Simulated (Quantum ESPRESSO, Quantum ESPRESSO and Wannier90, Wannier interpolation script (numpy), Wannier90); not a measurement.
## 2H MoFI monolayer: anisotropy of the anomalous Hall effect

Aim: see how the Hall vector of 2H MoFI monolayer follows the direction of the moments.

Calculated with Quantum ESPRESSO and Wannier90; PBE with U = 2 eV on Mo, plane waves, spinors with spin–orbit coupling; Wannier interpolation.

## (1) The structure

The cell holds 3 atoms: 1 Mo, 1 F and 1 I. Its edges and angles: a = 3.210 Å, b = 3.210 Å, c = 16.110 Å, α = 90.0°, β = 90.0°, γ = 120.0°. own sheet built from covalent radii, 13 A of vacuum; start for a relaxation. Vacuum lies along c.

 

## (2) Coarse relaxation

The built sheet is only a guess, so atoms and in-plane cell are relaxed first, cheaply: no spin–orbit coupling and a coarse mesh. The height of the cell is held.

File relax.in:

```
&control
  calculation = 'vc-relax', prefix = 'w', outdir = './tmp', pseudo_dir = './pseudo', forc_conv_thr = 2e-03, etot_conv_thr = 1e-5, nstep = 45
/
&system
  ibrav = 0, nat = 3, ntyp = 3
  ecutwfc = 76
  occupations = 'smearing', smearing = 'fd', degauss = 0.003675
  nspin = 2
  starting_magnetization(1) = 0.214
/
&electrons
  conv_thr = 1e-09, mixing_beta = 0.4, electron_maxstep = 100
/
&ions
/
&cell
  cell_dofree = '2Dxy', press_conv_thr = 2.0
/
CELL_PARAMETERS angstrom
 3.2104800000 0.0000000000 0.0000000000
 -1.6052400000 2.7803570000 0.0000000000
 0.0000000000 0.0000000000 16.1100000000
ATOMIC_SPECIES
 Mo 1.0 Mo.upf
 F 1.0 F.upf
 I 1.0 I.upf
ATOMIC_POSITIONS crystal
 Mo 0.0000000000 0.0000000000 0.5264108900
 F 0.3333333300 0.6666666700 0.5833043100
 I 0.3333333300 0.6666666700 0.3902848000
K_POINTS automatic
 6 6 1 0 0 0
HUBBARD ortho-atomic
 U Mo-4d 2.0
```

Command:

```sh
$ OMP_NUM_THREADS=1 mpirun -n 4 pw.x -nk 4 -in relax.in > relax.out
```

Log:

```text
[excerpt: banner, timings and solver notes left out]
Program PWSCF v.7.5 starts
     bravais-lattice index     =            0
     lattice parameter (alat)  =       6.0669  a.u.
     unit-cell volume          =     970.4266 (a.u.)^3
     number of atoms/cell      =            3
     number of atomic types    =            3
     number of electrons       =        28.00
     number of Kohn-Sham states=           18
[...]
Called by h_psi:
                                        0.00s GPU  (    4888 calls)
     General routines
     Parallel routines
     Hubbard U routines
=------------------------------------------------------------------------------=
   JOB DONE.
=------------------------------------------------------------------------------=
=------------------------------------------------------------------------------=
   JOB DONE.
=------------------------------------------------------------------------------=
[key lines of the parts left out:]
!    total energy              =    -215.48362432 Ry
total magnetization       =     2.01 Bohr mag/cell
the Fermi energy is     1.0653 ev
convergence has been achieved in  20 iterations
```

Elapsed: 8.9 min, on 4 MPI ranks of Arm Neoverse V1, shared host; 36 min of CPU time.

Over 20 geometries the lattice constant goes from 3.210 to 3.502 Å and the thickness between the outer atoms from 3.11 to 3.14 Å; the total force ends at 0.069 eV/Å.

## (3) Relaxation

A finer mesh and a tighter force limit carry the relaxation on; a new start also renews the basis for the changed cell.

File relax.in:

```
&control
  calculation = 'vc-relax', prefix = 'w', outdir = './tmp', pseudo_dir = './pseudo', forc_conv_thr = 4e-04, etot_conv_thr = 1e-5, nstep = 45
/
&system
  ibrav = 0, nat = 3, ntyp = 3
  ecutwfc = 76
  occupations = 'smearing', smearing = 'fd', degauss = 0.003675
  nspin = 2
  starting_magnetization(1) = 0.214
/
&electrons
  conv_thr = 1e-09, mixing_beta = 0.4, electron_maxstep = 100
/
&ions
/
&cell
  cell_dofree = '2Dxy', press_conv_thr = 0.5
/
CELL_PARAMETERS angstrom
 3.5015067683 0.0000000000 0.0000000000
 -1.7507533842 3.0323938129 0.0000000000
 0.0000000000 0.0000000000 16.1100000000
ATOMIC_SPECIES
 Mo 1.0 Mo.upf
 F 1.0 F.upf
 I 1.0 I.upf
ATOMIC_POSITIONS crystal
 Mo 0.0000000000 0.0000000000 0.5109939471
 F 0.3333333333 0.6666666667 0.5918316242
 I 0.3333333333 0.6666666667 0.3971744287
K_POINTS automatic
 7 7 1 0 0 0
HUBBARD ortho-atomic
 U Mo-4d 2.0
```

Log:

```text
[excerpt: banner, timings and solver notes left out]
[banner, memory and clock lines left out]
     bravais-lattice index     =            0
     lattice parameter (alat)  =       6.6169  a.u.
     unit-cell volume          =    1154.3373 (a.u.)^3
     number of atoms/cell      =            3
     number of atomic types    =            3
     number of electrons       =        28.00
[...]
total   stress  (Ry/bohr**3)                   (kbar)     P=        2.16
   0.00002391   0.00000000   0.00000000            3.52        0.00        0.00
   0.00000000   0.00002391   0.00000000            0.00        3.52        0.00
   0.00000000  -0.00000000  -0.00000381            0.00       -0.00       -0.56
     XML data file, charge density, pseudopotentials, collected wavefunctions
                                        0.00s GPU  (    2285 calls)
     Hubbard U routines
     Hubbard U routines
[key lines of the parts left out:]
!    total energy              =    -215.51740680 Ry
total magnetization       =     4.00 Bohr mag/cell
the Fermi energy is    -0.0594 ev
convergence has been achieved in  16 iterations
```

It took 5.4 min on 4 MPI ranks; 21 min of CPU time.

Over 13 geometries the lattice constant goes from 3.502 to 3.732 Å and the thickness between the outer atoms from 3.14 to 3.11 Å; the total force ends at 0.0053 eV/Å.

## (4) SCF on spinors, Quantum ESPRESSO

Anomalous and spin Hall currents need spin–orbit coupling here, so the states are spinors from the start. The run fixes the density and the energy scale for the windows of the Wannier step. With the coupling on, the direction of the moments lowers the symmetry and decides which components may be finite.

Starting order: parallel moments, majority spin along (0.00, 0.00, 1.00).

File scf.in:

```
&control
  calculation = 'scf', prefix = 'w', outdir = './tmp', pseudo_dir = './pseudo'
/
&system
  ibrav = 0, nat = 3, ntyp = 3
  ecutwfc = 71
  occupations = 'smearing', smearing = 'fd', degauss = 0.003675
  nbnd = 39
  noncolin = .true., lspinorb = .true.
  starting_magnetization(1) = 0.214, angle1(1) = 0.0000, angle2(1) = 0.0000
/
&electrons
  conv_thr = 1e-09, mixing_beta = 0.4, mixing_mode = 'TF', electron_maxstep = 100
/
CELL_PARAMETERS angstrom
 3.73158542 0.00000000 0.00000000
 -1.86579271 3.23164777 0.00000000
 0.00000000 0.00000000 16.11000000
ATOMIC_SPECIES
 Mo 1.0 Mo.upf
 F 1.0 F.upf
 I 1.0 I.upf
ATOMIC_POSITIONS crystal
 Mo -0.00000000 -0.00000000 0.51894912
 F 0.33333333 0.66666667 0.58716278
 I 0.33333333 0.66666667 0.39388810
K_POINTS automatic
 9 9 1 0 0 0
HUBBARD ortho-atomic
 U Mo-4d 2.0
```

Command:

```sh
$ OMP_NUM_THREADS=1 mpirun -n 4 pw.x -nk 4 -in scf.in > scf.out
```

Log:

```text
[excerpt: banner, timings and solver notes left out]
[banner, memory and clock lines left out]
     bravais-lattice index     =            0
     lattice parameter (alat)  =       7.0517  a.u.
     unit-cell volume          =    1311.0207 (a.u.)^3
     number of atoms/cell      =            3
     number of atomic types    =            3
     number of electrons       =        28.00
[...]
Note: The following floating-point exceptions are signalling: IEEE_UNDERFLOW_FLAG
Note: The following floating-point exceptions are signalling: IEEE_UNDERFLOW_FLAG
Note: The following floating-point exceptions are signalling: IEEE_UNDERFLOW_FLAG
Note: The following floating-point exceptions are signalling: IEEE_UNDERFLOW_FLAG
Note: The following floating-point exceptions are signalling: IEEE_UNDERFLOW_FLAG
Note: The following floating-point exceptions are signalling: IEEE_UNDERFLOW_FLAG
[key lines of the parts left out:]
total magnetization       =    -0.00    -0.00     4.00 Bohr mag/cell
!    total energy              =    -215.52398600 Ry
the Fermi energy is    -0.0700 ev
convergence has been achieved in  32 iterations
```

Wall time 5.7 min (4 MPI ranks); 23 min of CPU time.

Read from the output:

```
Fermi energy           : -0.07 eV
magnetization          : 0, 0, 4 μB
absolute magnetization : 4.2 μB
```

The run ends ferromagnetic, in the typed pattern.

## (5) Non-self-consistent run

This interface needs every point of a uniform mesh, without symmetry, and many empty states for the outer window.

File nscf.in:

```
&control
  calculation = 'nscf', prefix = 'w', outdir = './tmp', pseudo_dir = './pseudo', verbosity = 'low'
/
&system
  ibrav = 0, nat = 3, ntyp = 3
  ecutwfc = 71
  occupations = 'smearing', smearing = 'fd', degauss = 0.003675
  nbnd = 102
  noncolin = .true., lspinorb = .true.
  starting_magnetization(1) = 0.214, angle1(1) = 0.0000, angle2(1) = 0.0000
  nosym = .true., noinv = .true.
/
&electrons
  conv_thr = 1e-09, mixing_beta = 0.4, mixing_mode = 'TF', electron_maxstep = 100, diago_full_acc = .true.
/
CELL_PARAMETERS angstrom
 3.73158542 0.00000000 0.00000000
 -1.86579271 3.23164777 0.00000000
 0.00000000 0.00000000 16.11000000
ATOMIC_SPECIES
 Mo 1.0 Mo.upf
 F 1.0 F.upf
 I 1.0 I.upf
ATOMIC_POSITIONS crystal
 Mo -0.00000000 -0.00000000 0.51894912
 F 0.33333333 0.66666667 0.58716278
 I 0.33333333 0.66666667 0.39388810
K_POINTS crystal
16
 0.0000000000 0.0000000000 0.0000000000 0.06250000
 0.0000000000 0.2500000000 0.0000000000 0.06250000
 0.0000000000 0.5000000000 0.0000000000 0.06250000
 ... (the rest of the uniform mesh)
HUBBARD ortho-atomic
 U Mo-4d 2.0
```

Command:

```sh
$ OMP_NUM_THREADS=1 mpirun -n 4 pw.x -nk 4 -in nscf.in > nscf.out
```

Log:

```text
[excerpt: banner, timings and solver notes left out]
[banner, memory and clock lines left out]
     bravais-lattice index     =            0
     lattice parameter (alat)  =       7.0517  a.u.
     unit-cell volume          =    1311.0207 (a.u.)^3
     number of atoms/cell      =            3
     number of atomic types    =            3
     number of electrons       =        28.00
     number of Kohn-Sham states=          102
     kinetic-energy cutoff     =      71.0000  Ry
     charge density cutoff     =     284.0000  Ry
[...]
Hubbard U routines
Note: The following floating-point exceptions are signalling: IEEE_UNDERFLOW_FLAG
Note: The following floating-point exceptions are signalling: IEEE_UNDERFLOW_FLAG
Note: The following floating-point exceptions are signalling: IEEE_UNDERFLOW_FLAG
Note: The following floating-point exceptions are signalling: IEEE_UNDERFLOW_FLAG
Note: The following floating-point exceptions are signalling: IEEE_UNDERFLOW_FLAG
Note: The following floating-point exceptions are signalling: IEEE_UNDERFLOW_FLAG
Note: The following floating-point exceptions are signalling: IEEE_UNDERFLOW_FLAG
[key lines of the parts left out:]
the Fermi energy is    -0.0371 ev
```

Run time: 5 min. Hardware: 4 MPI ranks.

## (6) The interface to Wannier90

Overlaps between neighbouring points give spreads and the position operator; the spin matrices serve the spin current.

File pw2wan.in:

```
&inputpp
  outdir = './tmp', prefix = 'w', seedname = 'w'
  write_mmn = .true., write_amn = .true., write_spn = .true., spn_formatted = .true.
/
```

Command:

```sh
$ OMP_NUM_THREADS=1 mpirun -n 4 pw2wannier90.x -in pw2wan.in > pw2wannier90.out
```

Log:

```text
[excerpt: banner, timings and solver notes left out]
[banner, memory and clock lines left out]
     Reading nscf_save data
     ./tmp/w.save/
     IMPORTANT: XC functional enforced from input :
     Exchange-correlation= PBE
                           (   1   4   3   4   0   0   0)
     Any further DFT definition will be discarded
     Please, verify this is what you really want
     Reading collected, re-writing distributed wavefunctions
      Spin CASE ( non-collinear )
  Wannier mode is: standalone
  -----------------
  *** Reading nnkp
  -----------------
[...]
0.000000    0.000000    2.240411  2  1  1    1.000000
[... cut ...]
  *** Compute  A projections
  Number of local k points =       16
  AMN calculated
  ---------------
  *** Compute  M
  ---------------
  Number of local k points =       16
  MMN calculated
  ------------------
  *** Compute  Spin
  ------------------
  Number of local k points =       16
  SPIN calculated
  *** Orbital terms are not computed
  *** SHC terms are not computed
  ----------------
  *** Write bands
  ----------------
  *** Plot info is not printed
  *** Parity info is not printed
  ------------
  *** Stop pp
  ------------
     Internal routines:
     Internal routines:
```

Run time: 45 s. Hardware: 4 MPI ranks.

## (7) Wannier90

The subspace is chosen for smoothness across the zone with the frozen states kept; with no localisation steps the functions are the projections of the trial orbitals on that subspace.

File w.win:

```
num_wann = 28
num_bands = 94
exclude_bands = 1-8
dis_win_max = 19.06
dis_froz_max = 2.93
dis_num_iter = 100
dis_conv_tol = 1e-7
dis_mix_ratio = 0.8
num_iter = 0
conv_tol = 1e-6
conv_window = 4
num_print_cycles = 50
guiding_centres = true
spinors = true
spn_formatted = true
write_u_matrices = true
begin projections
f=-0.000000,-0.000000,0.518949:s;d
f=0.333333,0.666667,0.587163:s;p
f=0.333333,0.666667,0.393888:s;p
end projections
begin unit_cell_cart
ang
 3.73158542 0.00000000 0.00000000
 -1.86579271 3.23164777 0.00000000
 0.00000000 0.00000000 16.11000000
end unit_cell_cart
begin atoms_frac
Mo -0.00000000 -0.00000000 0.51894912
F 0.33333333 0.66666667 0.58716278
I 0.33333333 0.66666667 0.39388810
end atoms_frac
mp_grid = 4 4 1
begin kpoints
 0.0000000000 0.0000000000 0.0000000000
 0.0000000000 0.2500000000 0.0000000000
 0.0000000000 0.5000000000 0.0000000000
 ... (the rest of the uniform mesh)
end kpoints
```

Command:

```sh
$ OMP_NUM_THREADS=1 mpirun -n 4 wannier90.x w > wannier90.out
```

Log:

```text
[excerpt: banners, tables of k-points and intermediate centres left out]
                                    SYSTEM
                                    ------
                              Lattice Vectors (Ang)
                    a_1     3.731585   0.000000   0.000000
                    a_2    -1.865793   3.231648   0.000000
                    a_3     0.000000   0.000000  16.110000
                   Unit Cell Volume:     194.27322  (Ang^3)
                        Reciprocal-Space Vectors (Ang^-1)
                    b_1     1.683784   0.972133  -0.000000
[...]
 All done: wannier90 exiting
```

Hardware: 4 MPI ranks.

Wannier90's subspace iteration was stopped at its cap, which is common practice; the check of the interpolation is the first test of the model.

This step gave:

```
gauge-invariant spread : 30.67 Å²
diagonal spread        : 0.1346 Å²
off-diagonal spread    : 12.48 Å²
total spread           : 43.28 Å²
```

Interpolated by postw90 (geninterp) along a path through the zone, the model misses the run's bands near the Fermi energy by 46 meV r.m.s. (297 meV at most).

(Continued in part 2 of 2.)

[Logs and program files are shortened in this print: banners, set-up blocks, solver, clock and traceback lines can be left out without a mark of their own.]

[Logs are printed without paths, hosts, clocks, repeated set-up lines and the standing remarks that a program may print on its own settings, such as how far it seeks lower states.]

[Hosts, paths, dates, database ids (printed as entryN), source tags and the programs' standing remarks are cut or masked in the printed files.]

[Where a cell is said to come from a database of computed structures, the database is the Materials Project.]

[Lattice constants of own cells that a recipe calls measured were typed without a cited source.]
